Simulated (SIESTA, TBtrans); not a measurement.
# Transport through 5 atomic layers of InAs(001), As-terminated, between W(100) leads (relaxed at zero bias, lead layers held)

Which level of theory is enough for the transmission of 5 atomic layers of InAs(001), As-terminated, between W(100) leads (relaxed at zero bias, lead layers held)? The current runs along the third cell vector; the first and last atoms are layers of the leads.

Calculated with SIESTA 5.4.2 and TBtrans 5.4.2; PBE, numerical atomic orbitals (DZP), PseudoDojo norm-conserving files converted to PSML; other levels are named step by step, in the first sound run; inputs show where later runs differ.

**1. The structure**

The cell holds 31 atoms: 26 W, 3 As and 2 In. Cell: a = 4.497 Å, b = 4.497 Å, c = 28.748 Å, α = 90.0°, β = 90.0°, γ = 90.0°. Regions: left electrode layer, 8 atoms (8 W); scattering region, 15 atoms (10 W, 3 As and 2 In); right electrode layer, 8 atoms (8 W). The structure's axis is c.

**2. Relaxing the channel**

The cell was put together by a script, and a conductance hangs on how the channel binds, so the channel relaxes first, in a cell of fixed length. The input lists the atoms that are held; the electrode layers are among them, since they must match the electrode run.

Contents of RELAX.fdf:

```
SystemLabel RELAX
NumberOfAtoms 31
NumberOfSpecies 3
%block ChemicalSpeciesLabel
  1 74 W
  2 33 As
  3 49 In
%endblock ChemicalSpeciesLabel
LatticeConstant 1.0 Ang
%block LatticeVectors
  4.497199 0.000000 0.000000
  0.000000 4.497199 0.000000
  0.000000 0.000000 28.747923
%endblock LatticeVectors
AtomicCoordinatesFormat Ang
%block AtomicCoordinatesAndAtomicSpecies
  0.000000 0.000000 0.795000 1
  2.248600 2.248600 0.795000 1
  2.248600 0.000000 2.385000 1
  0.000000 2.248600 2.385000 1
  0.000000 0.000000 3.975000 1
  2.248600 2.248600 3.975000 1
  2.248600 0.000000 5.565000 1
  0.000000 2.248600 5.565000 1
  0.000000 0.000000 7.155000 1
  2.248600 2.248600 7.155000 1
  2.248600 0.000000 8.745000 1
  0.000000 2.248600 8.745000 1
  0.000000 0.000000 10.560461 2
  2.248600 0.000000 12.069711 3
  2.248600 2.248600 13.578961 2
  0.000000 2.248600 15.088211 3
  0.000000 0.000000 16.597461 2
  2.248600 0.000000 18.412923 1
  0.000000 2.248600 18.412923 1
  0.000000 0.000000 20.002923 1
  2.248600 2.248600 20.002923 1
  2.248600 0.000000 21.592923 1
  0.000000 2.248600 21.592923 1
  0.000000 0.000000 23.182923 1
  2.248600 2.248600 23.182923 1
  2.248600 0.000000 24.772923 1
  0.000000 2.248600 24.772923 1
  0.000000 0.000000 26.362923 1
  2.248600 2.248600 26.362923 1
  2.248600 0.000000 27.952923 1
  0.000000 2.248600 27.952923 1
%endblock AtomicCoordinatesAndAtomicSpecies
XC.Functional GGA
XC.Authors PBE
PAO.BasisSize DZP
PAO.EnergyShift 0.01 Ry
PAO.SplitNorm 0.15
Mesh.Cutoff 200 Ry
ElectronicTemperature 1200 K
Spin non-polarized
MaxSCFIterations 100
SCF.MustConverge false
SCF.DM.Tolerance 0.001
SCF.H.Tolerance 0.01 eV
SCF.Mixer.Method Pulay
SCF.Mixer.Weight 0.1
SCF.Mixer.History 8
WriteMullikenPop 1
%block kgrid.MonkhorstPack
  3 0 0 0.0
  0 3 0 0.0
  0 0 1 0.0
%endblock kgrid.MonkhorstPack
MD.TypeOfRun Broyden
MD.Steps 14
MD.MaxForceTol 0.1 eV/Ang
MD.MaxDispl 0.15 Ang
Geometry.Must.Converge false
WriteForces true
WriteMDXmol true
%block Geometry.Constraints
  atom [1 -- 8]
  atom [24 -- 31]
%endblock Geometry.Constraints
```

Command:

```console
OMP_NUM_THREADS=1 mpirun -n 4 siesta RELAX.fdf > relax.out
```

What it wrote:

```text
[set-up: chosen lines alone; mixer, timer, moment and ruler lines and repeats of a warning are left out throughout]
                           *  WELCOME TO SIESTA  *
reinit: Reading from file RELAX.fdf
reinit: System Label: RELAX
Semicore shell(s) with  8 electrons included in the valence for W
Semicore shell(s) with 10 electrons included in the valence for As
Semicore shell(s) with 10 electrons included in the valence for In
%block PAO.Basis                 # Define Basis set
# WARNING: This information might be incomplete!
W                     5                    # Species label, number of l-shells
 n=5   0   1                         # n, l, Nzeta
   2.777
   1.000
 n=6   0   2                         # n, l, Nzeta
   6.681      4.937
   1.000      1.000
 n=5   1   1                         # n, l, Nzeta
   3.293
   1.000
 n=6   1   1                         # n, l, Nzeta
   6.681
   1.000
 n=5   2   2                         # n, l, Nzeta
   5.647      3.913
   1.000      1.000
As                    4                    # Species label, number of l-shells
 n=4   0   2                         # n, l, Nzeta
   4.878      3.442
   1.000      1.000
 n=4   1   2                         # n, l, Nzeta
   6.330      4.543
   1.000      1.000
 n=3   2   1                         # n, l, Nzeta
   2.547
   1.000
 n=4   2   1                         # n, l, Nzeta
   6.330
   1.000
In                    4                    # Species label, number of l-shells
 n=5   0   2                         # n, l, Nzeta
   6.130      4.466
   1.000      1.000
 n=5   1   2                         # n, l, Nzeta
   8.345      6.217
   1.000      1.000
 n=4   2   1                         # n, l, Nzeta
   3.597
   1.000
 n=5   2   1                         # n, l, Nzeta
   8.345
   1.000
%endblock PAO.Basis
siesta: System type = bulk
initatomlists: Number of atoms, orbitals, and projectors:     31   584   922
redata: Spin configuration                          = none
redata: Mesh Cutoff                                 =   200.0000 Ry
redata: Max. number of SCF Iter                     =      100
Total number of electrons:   435.000000
siesta: k-grid: Number of k-points = 5
  [ 1 -- 8 ]
  [ 24 -- 31 ]
                        Begin Broyden opt. move =      0
Attempting to read DM from file... Failed...
InitMesh: MESH = 40 x 40 x 250 = 400000
InitMesh: Mesh cutoff (required, used) =   200.000   209.011 Ry
[...]
iscf     Eharris(eV)        E_KS(eV)     FreeEng(eV)     dDmax    Ef(eV) dHmax(eV)
   scf:    1   -65643.020201   -65830.739842   -65831.226988  1.134152 -2.341817 43.569069
   scf:    2   -48043.319877   -60266.258141   -60267.162660  1.225612 -2.988525400.096953
   scf:    3   -65019.199979   -65857.557498   -65858.050466  1.308134 -2.681082 38.942296
   scf:    4   -65899.454302   -65885.036584   -65885.565636  0.121301 -2.670449 21.753508
   scf:    5   -65906.537349   -65898.274277   -65898.865627  0.059799 -2.737241 11.377455
   scf:    6   -65871.410279   -65895.785068   -65896.488650  0.193849 -3.049193 16.967589
   scf:    7   -65894.121143   -65896.128699   -65896.839408  0.028645 -3.081825 17.632516
   scf:    8   -65908.849720   -65907.158596   -65907.803662  0.070550 -3.210102  1.949358
   scf:    9   -65907.052973   -65907.262238   -65907.908631  0.025839 -3.236619  1.347594
   scf:   10   -65907.315007   -65907.315693   -65907.964372  0.004319 -3.241703  0.558549
   scf:   11   -65907.313134   -65907.326193   -65907.972147  0.006530 -3.248774  0.624477
   scf:   12   -65907.339993   -65907.345124   -65907.993065  0.006400 -3.254872  0.380307
[... 120 or more further cycles, with the geometry moves between them ...]
   scf:   10   -65908.713340   -65908.713059   -65909.245648  0.000309 -3.145206  0.008340
SCF Convergence by DM+H criterion
max |DM_out - DM_in|         :     0.0003085972
max |H_out - H_in|      (eV) :     0.0083402159
SCF cycle converged after 10 iterations
[...]
siesta: E_KS(eV) =           -65908.7131
[...]
Max    0.120331    constrained
[...]
Begin Broyden opt. move =      9
[...]
InitMesh: MESH = 40 x 40 x 250 = 400000
InitMesh: Mesh cutoff (required, used) =   200.000   209.011 Ry
[...]
iscf     Eharris(eV)        E_KS(eV)     FreeEng(eV)     dDmax    Ef(eV) dHmax(eV)
   scf:    1   -65892.442244   -65903.305532   -65903.820759  0.034350 -3.159411 11.879015
   scf:    2    96685.867191   -11916.626992   -11917.047101  2.984385 -5.985732**********
   scf:    3   -66191.548629   -65905.114029   -65905.645306  2.979224 -3.154261 10.946945
   scf:    4   -65907.983303   -65908.335262   -65908.861804  0.028898 -3.151310  2.221045
   scf:    5   -65908.752235   -65908.649625   -65909.181380  0.011051 -3.147294  1.205941
   scf:    6   -65908.727731   -65908.699687   -65909.233345  0.004771 -3.147332  0.572299
   scf:    7   -65908.710938   -65908.707705   -65909.241799  0.001840 -3.147576  0.374257
   scf:    8   -65908.714022   -65908.712064   -65909.246880  0.001221 -3.147805  0.136857
   scf:    9   -65908.709972   -65908.711919   -65909.247424  0.001405 -3.148097  0.068308
   scf:   10   -65908.712767   -65908.712457   -65909.247715  0.000454 -3.148237  0.012967
   scf:   11   -65908.712526   -65908.712495   -65909.247736  0.000283 -3.148457  0.003708
SCF Convergence by DM+H criterion
max |DM_out - DM_in|         :     0.0002829040
max |H_out - H_in|      (eV) :     0.0037076223
SCF cycle converged after 11 iterations
[...]
siesta: E_KS(eV) =           -65908.7125
[...]
Max    0.058700    constrained
[...]
outcoor: Relaxed atomic coordinates (Ang):
[...]
siesta: Final energy (eV):
siesta:  Band Struct. =  -13215.794089
siesta:       Kinetic =   22836.424944
siesta:       Hartree =   39909.707974
siesta:         Edftu =       0.000000
siesta:       Eso     =       0.000000
siesta:    Ext. field =       0.000000
siesta:         Exch. =  -13783.101738
siesta:         Corr. =    -956.183360
siesta:     Bulk bias =       0.000000
siesta:   Exch.-corr. =  -14739.285099
siesta:  Ion-electron = -105878.731144
siesta:       Ion-ion =   -8036.829170
siesta:       Ekinion =       0.000000
siesta: D3 dispersion =       0.000000
siesta:         Total =  -65908.712495
siesta:         Fermi =      -3.148457
siesta: Atomic forces (eV/Ang):
siesta:      1    0.000008    0.000008    0.088911
siesta:      2   -0.000007   -0.000007    0.131174
siesta:      3   -0.000007    0.000008   -0.148222
siesta:      4    0.000008   -0.000007   -0.176991
siesta:      5    0.000008    0.000009    0.338958
siesta:      6   -0.000007   -0.000007    0.440956
siesta:      7   -0.000005    0.000007   -0.343512
siesta:      8    0.000007   -0.000005   -0.241994
siesta:      9    0.000000    0.000001    0.029524
siesta:     10   -0.000042   -0.000042    0.036432
siesta:     11   -0.000000    0.000000    0.007506
siesta:     12    0.000001    0.000001    0.003741
siesta:     13    0.000001   -0.000000   -0.015634
siesta:     14    0.000000   -0.000000    0.026760
siesta:     15   -0.000000   -0.000001   -0.000820
siesta:     16    0.000000   -0.000000   -0.026629
siesta:     17   -0.000000   -0.000000    0.058700
siesta:     18    0.000001    0.000001    0.033703
siesta:     19    0.000001    0.000001    0.044948
siesta:     20    0.000001   -0.000000   -0.008754
siesta:     21   -0.000001    0.000001    0.028970
siesta:     22   -0.000000   -0.000000    0.024167
siesta:     23    0.000000    0.000000    0.028528
siesta:     24    0.000008    0.000008   -0.226066
siesta:     25   -0.000005   -0.000005   -0.350807
siesta:     26   -0.000007    0.000008    0.252539
siesta:     27    0.000009   -0.000007    0.237398
siesta:     28    0.000009    0.000009   -0.109770
siesta:     29   -0.000007   -0.000007   -0.152423
siesta:     30   -0.000007    0.000008   -0.002924
siesta:     31    0.000008   -0.000007   -0.000369
siesta: ----------------------------------------
siesta:    Tot   -0.000028   -0.000029    0.008000
[...]
WARNING: BASIS_ENTHALPY and BASIS_HARRIS_ENTHALPY files are deprecated. They will be removed in future releases.
[...]
Mulliken Atomic Populations:
Atom #   charge [q] valence [e]  Species
     1    -0.002334   14.002334  W
     2    -0.005804   14.005804  W
     3     0.000831   13.999169  W
     4     0.002371   13.997629  W
     5    -0.002559   14.002559  W
     6    -0.013576   14.013576  W
     7     0.009069   13.990931  W
     8     0.008311   13.991689  W
     9    -0.078492   14.078492  W
    10    -0.106612   14.106612  W
    11     0.290242   13.709758  W
    12     0.366439   13.633561  W
    13    -0.328924   15.328924  As
    14    -0.284341   13.284341  In
    15     0.292745   14.707255  As
    16    -0.286435   13.286435  In
    17    -0.327434   15.327434  As
    18     0.363706   13.636294  W
    19     0.288085   13.711915  W
    20    -0.073589   14.073589  W
    21    -0.102692   14.102692  W
    22     0.007056   13.992944  W
    23     0.008093   13.991907  W
    24    -0.005700   14.005700  W
    25    -0.017010   14.017010  W
    26     0.004233   13.995767  W
    27     0.003122   13.996878  W
    28    -0.001972   14.001972  W
    29    -0.005473   14.005473  W
    30    -0.000771   14.000771  W
    31    -0.000586   14.000586  W
--------------------
 Total     0.000000
[...]
Job completed
Job completed
```

The job ended after 6.2 min (4 MPI ranks of Arm Neoverse V2, shared host; peak memory 1.1 GiB).

Relaxation path:

| step | energy less that of the first step (eV) |
| --- | --- |
| 1 | 0.0000 |
| 2 | -0.2506 |
| 3 | -0.8934 |
| 4 | -1.2158 |
| 5 | -1.0058 |
| 6 | -1.3127 |
| 7 | -1.3074 |
| 8 | -1.3613 |
| 9 | -1.3629 |

The atoms that moved most (Å):

| atom | dx | dy | dz | length |
| --- | --- | --- | --- | --- |
| As13 | 0.000 | 0.000 | -0.479 | 0.479 |
| As17 | 0.000 | 0.000 | 0.475 | 0.475 |
| W18 | 0.000 | 0.000 | 0.077 | 0.077 |
| W12 | 0.000 | 0.000 | -0.076 | 0.076 |
| In16 | 0.000 | 0.000 | 0.071 | 0.071 |
| In14 | 0.000 | 0.000 | -0.070 | 0.070 |
| W10 | 0.000 | 0.000 | 0.053 | 0.053 |
| W21 | 0.000 | 0.000 | -0.053 | 0.053 |

Final coordinates:

```xyz
31
Lattice="4.4972 0.0000 0.0000 0.0000 4.4972 0.0000 0.0000 0.0000 28.7479" Properties=species:S:1:pos:R:3 pbc="T T T"
W     0.0000    0.0000    0.7950
W     2.2486    2.2486    0.7950
W     2.2486    0.0000    2.3850
W     0.0000    2.2486    2.3850
W     0.0000    0.0000    3.9750
W     2.2486    2.2486    3.9750
W     2.2486    0.0000    5.5650
W     0.0000    2.2486    5.5650
W     0.0000    0.0000    7.1329
W     2.2486    2.2486    7.2083
W     2.2486    0.0000    8.7102
W     0.0000    2.2486    8.6685
As    0.0000    0.0000   10.0810
In    2.2486    0.0000   11.9995
As    2.2486    2.2486   13.5814
In    0.0000    2.2486   15.1594
As    0.0000    0.0000   17.0721
W     2.2486    0.0000   18.4903
W     0.0000    2.2486   18.4482
W     0.0000    0.0000   20.0280
W     2.2486    2.2486   19.9499
W     2.2486    0.0000   21.6048
W     0.0000    2.2486   21.6108
W     0.0000    0.0000   23.1829
W     2.2486    2.2486   23.1829
W     2.2486    0.0000   24.7729
W     0.0000    2.2486   24.7729
W     0.0000    0.0000   26.3629
W     2.2486    2.2486   26.3629
W     2.2486    0.0000   27.9529
W     0.0000    2.2486   27.9529
```

This step gave:

```yaml
free_energy: -65909.2477 eV
fermi_energy: -3.148 eV
orbitals: 584
largest_force_component_on_a_free_atom: 0.0587 eV/Å
geometry_steps: 10
```

The path lists 9 of the run's 10 geometries; the energy of the last one is missing from the table. From the first geometry to the last the energy changes by -1.36 eV.

**3. One principal layer of the lead**

This step: PBE, numerical atomic orbitals (DZP), PseudoDojo norm-conserving files converted to PSML; periodic bulk run (SIESTA 5.4.2).

System of this step: principal layer of the lead. The cell holds 8 atoms: 8 W. Its edges and angles: a = 4.497 Å, b = 4.497 Å, c = 6.360 Å, α = 90.0°, β = 90.0°, γ = 90.0°. The structure's axis is c.

The half-infinite leads enter through self-energies, which come from the Hamiltonian of one bulk principal layer. This run also gives the lead's Fermi level, to which the junction is matched.

Contents of ELEC.fdf:

```
SystemLabel ELEC
NumberOfAtoms 8
NumberOfSpecies 3
%block ChemicalSpeciesLabel
  1 74 W
  2 33 As
  3 49 In
%endblock ChemicalSpeciesLabel
LatticeConstant 1.0 Ang
%block LatticeVectors
  4.497199 0.000000 0.000000
  0.000000 4.497199 0.000000
  0.000000 0.000000 6.360000
%endblock LatticeVectors
AtomicCoordinatesFormat Ang
%block AtomicCoordinatesAndAtomicSpecies
  0.000000 0.000000 0.795000 1
  2.248600 2.248600 0.795000 1
  2.248600 0.000000 2.385000 1
  0.000000 2.248600 2.385000 1
  0.000000 0.000000 3.975000 1
  2.248600 2.248600 3.975000 1
  2.248600 0.000000 5.565000 1
  0.000000 2.248600 5.565000 1
%endblock AtomicCoordinatesAndAtomicSpecies
XC.Functional GGA
XC.Authors PBE
PAO.BasisSize DZP
PAO.EnergyShift 0.01 Ry
PAO.SplitNorm 0.15
Mesh.Cutoff 300 Ry
ElectronicTemperature 300 K
Spin non-polarized
MaxSCFIterations 200
SCF.MustConverge true
SCF.DM.Tolerance 0.0001
SCF.H.Tolerance 0.001 eV
SCF.Mixer.Method Pulay
SCF.Mixer.Weight 0.05
SCF.Mixer.History 10
WriteMullikenPop 1
%block kgrid.MonkhorstPack
  6 0 0 0.0
  0 6 0 0.0
  0 0 16 0.0
%endblock kgrid.MonkhorstPack
Diag.ParallelOverK true
TS.HS.Save true
TS.DE.Save true
```

Command:

```console
OMP_NUM_THREADS=1 mpirun -n 4 siesta ELEC.fdf > periodic.lead.out
```

What it wrote:

```text
[set-up: chosen lines alone; mixer, timer, moment and ruler lines and repeats of a warning are left out throughout]
                           *  WELCOME TO SIESTA  *
reinit: Reading from file ELEC.fdf
reinit: System Label: ELEC
Semicore shell(s) with  8 electrons included in the valence for W
Semicore shell(s) with 10 electrons included in the valence for As
Semicore shell(s) with 10 electrons included in the valence for In
%block PAO.Basis                 # Define Basis set
# WARNING: This information might be incomplete!
W                     5                    # Species label, number of l-shells
 n=5   0   1                         # n, l, Nzeta
   2.777
   1.000
 n=6   0   2                         # n, l, Nzeta
   6.681      4.937
   1.000      1.000
 n=5   1   1                         # n, l, Nzeta
   3.293
   1.000
 n=6   1   1                         # n, l, Nzeta
   6.681
   1.000
 n=5   2   2                         # n, l, Nzeta
   5.647      3.913
   1.000      1.000
As                    4                    # Species label, number of l-shells
 n=4   0   2                         # n, l, Nzeta
   4.878      3.442
   1.000      1.000
 n=4   1   2                         # n, l, Nzeta
   6.330      4.543
   1.000      1.000
 n=3   2   1                         # n, l, Nzeta
   2.547
   1.000
 n=4   2   1                         # n, l, Nzeta
   6.330
   1.000
In                    4                    # Species label, number of l-shells
 n=5   0   2                         # n, l, Nzeta
   6.130      4.466
   1.000      1.000
 n=5   1   2                         # n, l, Nzeta
   8.345      6.217
   1.000      1.000
 n=4   2   1                         # n, l, Nzeta
   3.597
   1.000
 n=5   2   1                         # n, l, Nzeta
   8.345
   1.000
%endblock PAO.Basis
siesta: System type = bulk
initatomlists: Number of atoms, orbitals, and projectors:      8   152   256
redata: Spin configuration                          = none
redata: Mesh Cutoff                                 =   300.0000 Ry
redata: Max. number of SCF Iter                     =      200
Total number of electrons:   112.000000
siesta: k-grid: Number of k-points = 312
Attempting to read DM from file... Failed...
InitMesh: MESH = 48 x 48 x 72 = 165888
InitMesh: Mesh cutoff (required, used) =   300.000   314.848 Ry
[...]
iscf     Eharris(eV)        E_KS(eV)     FreeEng(eV)     dDmax    Ef(eV) dHmax(eV)
   scf:    1   -16476.007935   -16500.896190   -16500.900417  1.044238 -1.955937  5.315237
   scf:    2   -16502.315312   -16501.611034   -16501.615949  0.023557 -2.026431  4.903682
   scf:    3   -16508.234701   -16505.693063   -16505.698401  0.251295 -2.965513  0.025599
   scf:    4   -16505.693938   -16505.694057   -16505.699251  0.006399 -2.942671  0.096520
   scf:    5   -16505.695919   -16505.695063   -16505.700224  0.009257 -2.963990  0.009950
   scf:    6   -16505.695061   -16505.695062   -16505.700224  0.000090 -2.963917  0.010441
   scf:    7   -16505.695079   -16505.695072   -16505.700236  0.000881 -2.967606  0.000272
mix: Pulay -- inversion failed, > SVD [rank/size] 3 / 6
   scf:    8   -16505.695073   -16505.695073   -16505.700236  0.000011 -2.967560  0.000140
SCF Convergence by DM+H criterion
max |DM_out - DM_in|         :     0.0000114353
max |H_out - H_in|      (eV) :     0.0001398775
SCF cycle converged after 8 iterations
[...]
siesta: E_KS(eV) =           -16505.6951
[...]
Max    0.000010    constrained
[...]
siesta: Final energy (eV):
siesta:  Band Struct. =   -3528.799060
siesta:       Kinetic =    4407.123558
siesta:       Hartree =    1755.993814
siesta:         Edftu =       0.000000
siesta:       Eso     =       0.000000
siesta:    Ext. field =       0.000000
siesta:         Exch. =   -3359.629701
siesta:         Corr. =    -244.122887
siesta:     Bulk bias =       0.000000
siesta:   Exch.-corr. =   -3603.752589
siesta:  Ion-electron =   -8968.692188
siesta:       Ion-ion =  -10096.367668
siesta:       Ekinion =       0.000000
siesta: D3 dispersion =       0.000000
siesta:         Total =  -16505.695073
siesta:         Fermi =      -2.967560
[...]
WARNING: BASIS_ENTHALPY and BASIS_HARRIS_ENTHALPY files are deprecated. They will be removed in future releases.
[...]
Mulliken Atomic Populations:
Atom #   charge [q] valence [e]  Species
     1     0.000002   13.999998  W
     2    -0.000002   14.000002  W
     3     0.000000   14.000000  W
     4     0.000000   14.000000  W
     5     0.000002   13.999998  W
     6    -0.000002   14.000002  W
     7     0.000000   14.000000  W
     8     0.000000   14.000000  W
--------------------
 Total     0.000000
[...]
Job completed
Job completed
```

Elapsed: 20 s, on 4 MPI ranks; peak memory 0.89 GiB.

Numbers from this step:

```yaml
free_energy: -16505.7002 eV
fermi_energy: -2.968 eV
orbitals: 152
largest_coupling_past_the_next_principal_layer: 0 eV
```

SIESTA lists orbital radii in bohr. The longest on the lead's atoms, 6.68 bohr, is 3.54 Å, so two such orbitals overlap up to 7.07 Å; the nearest atoms of layers two apart are 8.26 Å apart. The projectors of the pseudopotentials let the Hamiltonian reach a little farther than the overlap.

The open system couples each principal layer to its neighbours alone. The stored Hamiltonian has no element past the next layer.

(Part 1 of 3 ends here.)

[Logs are printed without paths, hosts, clocks, repeated set-up lines and the standing remarks that a program may print on its own settings, such as how far it seeks lower states.]

[Hosts, paths, dates, database ids (printed as entryN), source tags and the programs' standing remarks are cut or masked in the printed files.]

[The hand estimate by Mott's formula is printed only where it lies within 25 % of the full integral.]
